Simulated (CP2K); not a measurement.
**Inner-shell spectrum of 2-methoxypyridine**

Wanted: line positions and strengths at the O K edge of 2-methoxypyridine.

Main program and level: CP2K 2026.2; linear-response TDDFT with core-valence separation, all-electron GAPW.

## Step 1: The starting structure

Bond lengths: C1–O2 1.424 Å, O2–C3 1.381 Å, C3–C4 1.386 Å, C4–C5 1.391 Å, C5–C6 1.390 Å, C6–C7 1.386 Å, C3–N8 1.351 Å, C7–N8 1.351 Å, C1–H9 1.094 Å, C1–H10 1.096 Å, C1–H11 1.096 Å, C4–H12 1.084 Å, C5–H13 1.086 Å, C6–H14 1.084 Å. Angles: C1–O2–C3 112.9°, O2–C1–H9 107.7°, O2–C1–H10 111.3°, O2–C1–H11 111.3°, H9–C1–H10 107.6°, H9–C1–H11 107.6°, H10–C1–H11 111.1°, O2–C3–C4 116.2°, O2–C3–N8 120.1°, C4–C3–N8 123.7°, C3–C4–C5 118.4°, C3–C4–H12 120.5°, C5–C4–H12 121.2°, C4–C5–C6 119.2°.

## Step 2: Relaxing the start structure

The start structure is a rough guess, built from the bonding pattern.

run.inp

```
&GLOBAL
  PROJECT mol
  RUN_TYPE GEO_OPT
  PRINT_LEVEL LOW
  PREFERRED_DIAG_LIBRARY SCALAPACK
&END GLOBAL
&MOTION
  &GEO_OPT
    OPTIMIZER BFGS
    MAX_ITER 60
    MAX_FORCE 6.0E-4
    MAX_DR 6.0E-3
    RMS_DR 3.0E-3
  &END GEO_OPT
&END MOTION
&FORCE_EVAL
  &DFT
    BASIS_SET_FILE_NAME BASIS_MOLOPT_UZH
    POTENTIAL_FILE_NAME POTENTIAL_UZH
    CHARGE 0
    &MGRID
      CUTOFF 320
      REL_CUTOFF 40
    &END MGRID
    &SCF
      EPS_SCF 1.0E-6
      MAX_SCF 60
    &END SCF
    &XC
      &XC_FUNCTIONAL PBE
      &END XC_FUNCTIONAL
    &END XC
  &END DFT
  &SUBSYS
    &CELL
      ABC 14 14 14
      PERIODIC XYZ
    &END CELL
    &TOPOLOGY
      &CENTER_COORDINATES
      &END CENTER_COORDINATES
    &END TOPOLOGY
    &COORD
      C    -2.540400    0.424600   -0.640600
      O    -1.422800   -0.255800   -1.201600
      C    -0.286300   -0.157600   -0.422900
      C     0.844100   -0.797300   -0.907600
      C     2.015200   -0.727900   -0.159500
      C     2.013200   -0.024700    1.039900
      C     0.833600    0.582100    1.442000
      N    -0.318100    0.532300    0.737800
      H    -3.386700    0.292100   -1.321800
      H    -2.822800   -0.004900    0.326900
      H    -2.349000    1.499900   -0.554400
      H     0.810000   -1.336800   -1.846900
      H     2.919000   -1.217600   -0.509800
      H     2.908300    0.049200    1.647300
      H     0.782900    1.142400    2.371300
    &END COORD
    &KIND C
      BASIS_SET TZV2P-MOLOPT-PBE-GTH-q4
      POTENTIAL GTH-PBE-q4
    &END KIND
    &KIND O
      BASIS_SET TZV2P-MOLOPT-PBE-GTH-q6
      POTENTIAL GTH-PBE-q6
    &END KIND
    &KIND N
      BASIS_SET TZV2P-MOLOPT-PBE-GTH-q5
      POTENTIAL GTH-PBE-q5
    &END KIND
    &KIND H
      BASIS_SET TZV2P-MOLOPT-PBE-GTH-q1
      POTENTIAL GTH-PBE-q1
    &END KIND
  &END SUBSYS
&END FORCE_EVAL
```

Run with:

```console
$ OMP_NUM_THREADS=2 cp2k.psmp -i run.inp -o run.out
```

Numbers of over 12 decimals in the logs are rounded to 6 here.

What it wrote:

```text
 [... set-up and first SCF ...]
    19 DIIS/Diag.  0.91E-06    2.6     0.00000092       -64.2415569472 -9.95E-14
  *** SCF run converged in    19 steps ***
  Electronic density on regular grids:        -41.9999999987        0.0000000013
  Core density on regular grids:               41.9999999972       -0.0000000028
  Total charge density on r-space grids:       -0.0000000014
  Total charge density g-space grids:          -0.0000000014
  Overlap energy of the core charge distribution:               3.46689e-06
[...]
Total charge density on r-space grids:        0.0000000188
  Total charge density g-space grids:           0.0000000188
  Overlap energy of the core charge distribution:               3.10997e-06
  Self energy of the core charge distribution:               -156.223601
  Core Hamiltonian energy:                                     47.631107
  Hartree energy:                                              63.307596
  Exchange-correlation energy:                                -18.959286
  Total energy:                                               -64.244181
 ENERGY| Total FORCE_EVAL ( QS ) energy [hartree]            -64.244181
```

Run time: 9.1 min. Hardware: 2 threads of AMD EPYC 7B13 (Zen 3), shared host; peak memory 1.6 GiB; 15 min of CPU time.

The optimisation converged. Bond lengths (Å): C1–O2 1.445, O2–C3 1.365, C3–C4 1.409, C3–N8 1.333, C4–C5 1.387, C5–C6 1.404, C6–C7 1.391, C7–N8 1.350, C–H 1.088 to 1.098.

## Step 3: O K edge, PBEh(45%), aug-cc-pVDZ

One atom of each bonding pattern is excited: O2 (bonded to 2 C).

run.inp

```
&GLOBAL
  PROJECT mol
  RUN_TYPE ENERGY
  PRINT_LEVEL LOW
  PREFERRED_DIAG_LIBRARY SCALAPACK
&END GLOBAL
&FORCE_EVAL
  &DFT
    BASIS_SET_FILE_NAME EMSL_BASIS_SETS
    POTENTIAL_FILE_NAME POTENTIAL
    AUTO_BASIS RI_XAS MEDIUM
    CHARGE 0
    &MGRID
      CUTOFF 300
      REL_CUTOFF 50
      NGRIDS 5
    &END MGRID
    &QS
      METHOD GAPW
    &END QS
    &POISSON
      PERIODIC NONE
      PSOLVER WAVELET
    &END POISSON
    &SCF
      SCF_GUESS ATOMIC
      EPS_SCF 1.0E-07
      MAX_SCF 60
    &END SCF
    &XC
      &XC_FUNCTIONAL
        &HYB_GGA_XC_PBEH
          _BETA 0.45
        &END HYB_GGA_XC_PBEH
      &END XC_FUNCTIONAL
      &HF
        FRACTION 0.45
        &MEMORY
          MAX_MEMORY 4800
        &END MEMORY
      &END HF
    &END XC
    &XAS_TDP
      &DONOR_STATES
        DEFINE_EXCITED BY_INDEX
        ATOM_LIST 2
        STATE_TYPES 1s
        N_SEARCH 8
        LOCALIZE
      &END DONOR_STATES
      TAMM_DANCOFF T
      N_EXCITED 30
      GRID O 150 200
      &KERNEL
        RI_REGION 3
        &XC_FUNCTIONAL
          &HYB_GGA_XC_PBEH
            _BETA 0.45
          &END HYB_GGA_XC_PBEH
        &END XC_FUNCTIONAL
        &EXACT_EXCHANGE
          FRACTION 0.45
        &END EXACT_EXCHANGE
      &END KERNEL
    &END XAS_TDP
    &LOCALIZE
    &END LOCALIZE
  &END DFT
  &SUBSYS
    &CELL
      ABC 15 15 15
      PERIODIC NONE
    &END CELL
    &TOPOLOGY
      &CENTER_COORDINATES
      &END CENTER_COORDINATES
    &END TOPOLOGY
    &COORD
      C    -2.586620    0.432053   -0.624896
      O    -1.432530   -0.268276   -1.140432
      C    -0.288091   -0.168315   -0.403044
      C     0.854197   -0.814875   -0.916053
      C     2.027504   -0.731418   -0.180254
      C     2.035085   -0.017254    1.028512
      C     0.851496    0.589180    1.435422
      N    -0.302203    0.521121    0.738046
      H    -3.376400    0.251514   -1.360961
      H    -2.873803    0.040518    0.359611
      H    -2.381337    1.506915   -0.530959
      H     0.795160   -1.352620   -1.860257
      H     2.933883   -1.217149   -0.542458
      H     2.936189    0.066895    1.633163
      H     0.807468    1.161711    2.364558
    &END COORD
    &KIND C
      BASIS_SET aug-cc-pVDZ
      POTENTIAL ALL
    &END KIND
    &KIND O
      BASIS_SET aug-cc-pVDZ
      POTENTIAL ALL
    &END KIND
    &KIND N
      BASIS_SET aug-cc-pVDZ
      POTENTIAL ALL
    &END KIND
    &KIND H
      BASIS_SET aug-cc-pVDZ
      POTENTIAL ALL
    &END KIND
  &END SUBSYS
&END FORCE_EVAL
```

What it wrote:

```text
[banner, memory and clock lines left out]
 [... set-up lines ...]
 [... banner ...]
 TOTAL NUMBERS AND MAXIMUM NUMBERS
  Total number of            - Atomic kinds:                                   4
                             - Atoms:                                         15
                             - Shell sets:                                    99
                             - Shells:                                       107
                             - Primitive Cartesian functions:                185
                             - Cartesian basis functions:                    263
                             - Spherical basis functions:                    247
  Maximum angular momentum of the orbital basis functions:                     2
 SCF PARAMETERS         Density guess:                                    ATOMIC
                        max_scf:                                              60
                        max_scf_history:                                       0
                        max_diis:                                              4
                        eps_scf:                                        1.00E-07
                        eps_scf_history:                                0.00E+00
                        eps_diis:                                       1.00E-01
                        eps_eigval:                                     1.00E-05
                        level_shift [a.u.]:                             0.000000
                        Mixing method:                           DIRECT_P_MIXING
                        No outer SCF
 Extrapolation method: initial_guess
 Number of electrons:                                                         58
 Number of occupied orbitals:                                                 29
 Number of molecular orbitals:                                                29
 Number of orbital functions:                                                247
 Number of independent orbital functions:                                    247
 SCF WAVEFUNCTION OPTIMIZATION
  Step     Update method      Time    Convergence         Total energy    Change
     1 P_Mix/Diag. 0.40E+00   40.3     3.49085993      -364.8837316205 -3.65E+02
     2 P_Mix/Diag. 0.40E+00    7.0     2.05577407      -363.6229633476  1.26E+00
     3 P_Mix/Diag. 0.40E+00    6.7     1.26302245      -363.0505554477  5.72E-01
     4 P_Mix/Diag. 0.40E+00    6.6     0.77539273      -362.7771737389  2.73E-01
     5 P_Mix/Diag. 0.40E+00    6.7     0.47484315      -362.6391819562  1.38E-01
     6 P_Mix/Diag. 0.40E+00    6.7     0.28964068      -362.5660459813  7.31E-02
     7 P_Mix/Diag. 0.40E+00    6.7     0.17589311      -362.5257572491  4.03E-02
     8 P_Mix/Diag. 0.40E+00    6.7     0.10631993      -362.5029262969  2.28E-02
     9 P_Mix/Diag. 0.40E+00    6.7     0.06395288      -362.4897320119  1.32E-02
    10 DIIS/Diag.  0.73E-03    6.6     0.03718769      -362.4820061721  7.73E-03
    11 DIIS/Diag.  0.46E-04    6.8     0.00021025      -362.4707140841  1.13E-02
    12 DIIS/Diag.  0.98E-05    6.7     0.00003952      -362.4707140931 -8.92E-09
    13 DIIS/Diag.  0.59E-05    7.2     0.00002783      -362.4707140935 -4.28E-10
    14 DIIS/Diag.  0.14E-05    7.0     0.00000619      -362.4707140936 -1.55E-10
    15 DIIS/Diag.  0.77E-06    6.8     0.00000168      -362.4707140937 -1.28E-11
    16 DIIS/Diag.  0.72E-06    6.6     0.00000086      -362.4707140937 -1.25E-12
    17 DIIS/Diag.  0.14E-06    6.7     0.00000014      -362.4707140937 -6.25E-13
    18 DIIS/Diag.  0.47E-07    6.8     0.00000010      -362.4707140937  5.68E-14
    19 DIIS/Diag.  0.25E-07    7.1     0.00000002      -362.4707140937 -2.27E-13
  *** SCF run converged in    19 steps ***
  Electronic density on regular grids:        -43.0823765381       14.9176234619
  Core density on regular grids:               58.0000000000       -0.0000000000
  Hard and soft densities (Lebedev):         -306.7872727604     -291.8696487606
  Total Rho_soft + Rho1_hard - Rho1_soft      -58.0000005379
  Total charge density (r-space):              -0.0000005379
  Total Rho_soft + Rho0_soft (g-space):        -0.0000006307
  Overlap energy of the core charge distribution:               1.12775e-05
  Self energy of the core charge distribution:               -305.259494
  Core Hamiltonian energy:                                    -54.584585
  Hartree energy:                                             112.987143
  Exchange-correlation energy:                                -11.605777
  Hartree-Fock Exchange energy:                               -21.771787
  GAPW| Exc from hard and soft atomic rho1:                   -16.862868
  GAPW| local Eh = 1 center integrals:                        -65.373356
  Total energy:                                              -362.470714
  !===========================================================================!
  !                              XAS TDP                                      !
  !    Starting TDDFPT driven X-rays absorption spectroscopy calculations     !
  !===========================================================================!
  # Create and initialize the XAS_TDP environment
 LOCALIZE| The spread relative to a set of orbitals is computed
 LOCALIZE| Orbitals to be localized: Those with index between          1 and        8
 LOCALIZE| Spread defined by the Berry phase operator
 LOCALIZE| Optimal unitary transformation generated by Jacobi algorithm
  XAS_TDP| Reference calculation: Restricted Closed-Shell Kohn-Sham
  XAS_TDP| Tamm-Dancoff Approximation (TDA): On
  XAS_TDP| Transition Dipole Representation: VELOCITY
  XAS_TDP| EPS_PGF_XAS: 1.0E-05 (= EPS_PGF_ORB)
  XAS_TDP| EPS_FILTER: 1.0E-10
  XAS_TDP| Radial Grid(s) Info: Kind,  na,  nr
                                   O, 150, 200
  XAS_TDP| RI Region's Radius:  3.00 Ang
  XAS_TDP| XC Kernel Functional(s) used for the kernel:
 [... set-up lines ...]
  XAS_TDP| Exact Exchange Kernel: Yes
  EXACT_EXCHANGE| Scale: 0.450
  EXACT_EXCHANGE| Potential : Coulomb
  EXACT_EXCHANGE| EPS_SCREENING: 1.0E-08
  XAS_TDP| Overlap matrix occupation:  1.00
  # Localizing core orbitals for better identification
    Spread Functional     sum_in -w_i ln(|z_in|^2)    sum_in w_i(1-|z_in|^2)
                          sum_in w_i(1-|z_in|^2)/n
    Initial Spread (Berry) :                 0.7298820402        0.7293168721
                                             0.0911646090
    Localization by iterative Jacobi rotation
    Localization  for spin   1 converged in      2 iterations
    Spread Functional     sum_in -w_i ln(|z_in|^2)    sum_in w_i(1-|z_in|^2)
                          sum_in w_i(1-|z_in|^2)/n
    Total Spread (Berry) :                   0.7150286444        0.7144882003
                                             0.0893110250
  # Diagonalize localized MOs wrt the KS matrix in the subspace of each excited
    atom for better donor state identification.
  # Assign the relevant subset of the    8  lowest energy MOs to excited atoms
                    Associated    Associated        Distance to   MO spread (Ang^2)
  Spin  MO index    atom index     atom kind    MO center (Ang)   -w_i ln(|z_ij|^2)
     1         1             2             O          1.091E-04           1.498E-02
  # Integrating the xc kernel on the atomic grids ...
      Excited atom, natoms in RI_REGION:
                 2                    9
  # Computing the RI 3-center Coulomb integrals ...
  # Computing the RI 3-center Exchange integrals for batch    1(/   1) of 1 atoms of kind: O
  # Start of calculations for donor state of type 1s for atom   2 of kind O
    The following localized MO(s) have been associated with the donor state(s)
    based on the overlap with the components of a minimal STO basis:
                                             Spin   MO index     overlap(sum)
                                                1          1          0.99496
    The next best overlap for spin 1 is 0.00000 for MO with index    1
    Mulliken population analysis retricted to the associated MO(s) yields:
                                                  Spin  MO index     charge
                                                     1         1      0.995
    Calculations done:
    First singlet XAS excitation energy (eV):                531.058524
  !===========================================================================!
  !     End of TDDFPT driven X-rays absorption spectroscopy calculations      !
  !===========================================================================!
 ENERGY| Total FORCE_EVAL ( QS ) energy [hartree]           -362.470714
```

It took 2.9 min on 2 threads; peak memory 3.4 GiB.

247 basis functions. The leading line of an atom is its first one with 35 % of the strongest within 2.5 eV of its lowest line over the strength cut. The first lines with a strength over 0.0015, states within 0.01 eV together:

```
              atom  energy (eV)  states  strength, one atom
O2 (bonded to 2 C)       531.06       1              0.0121
                         532.21       1              0.0229
                         533.19       1              0.0016
                         533.71       1              0.0036
                         533.92       1              0.0036
                         534.20       1              0.0135
                         534.62       1              0.0068
```

On this uncorrected scale the thresholds (GW2X ionisation energy less its shift, from the run below) lie at O2 534.0 eV; lines above them are discretised continuum.

Broadened with Gaussians of full width 0.5 eV, alike atoms added (oscillator strength per eV; rows of zeros left out):

```
E (eV)    sum
530.50  0.001
530.75  0.008
531.00  0.022
531.25  0.015
531.50  0.003
531.75  0.005
532.00  0.027
532.25  0.043
532.50  0.018
532.75  0.003
533.00  0.003
533.25  0.006
533.50  0.008
533.75  0.015
534.00  0.026
534.25  0.030
534.50  0.026
534.75  0.034
535.00  0.047
535.25  0.031
535.50  0.010
535.75  0.006
536.00  0.007
536.25  0.011
536.50  0.014
536.75  0.012
```

(Part 1 of 2 ends here.)

[Banner, clock and machine lines of the logs are left out without a mark of their own.]

[Logs are printed without paths, hosts, clocks, repeated set-up lines and the standing remarks that a program may print on its own settings, such as how far it seeks lower states.]

[Hosts, paths, dates, database ids (printed as entryN), source tags and the programs' standing remarks are cut or masked in the printed files.]
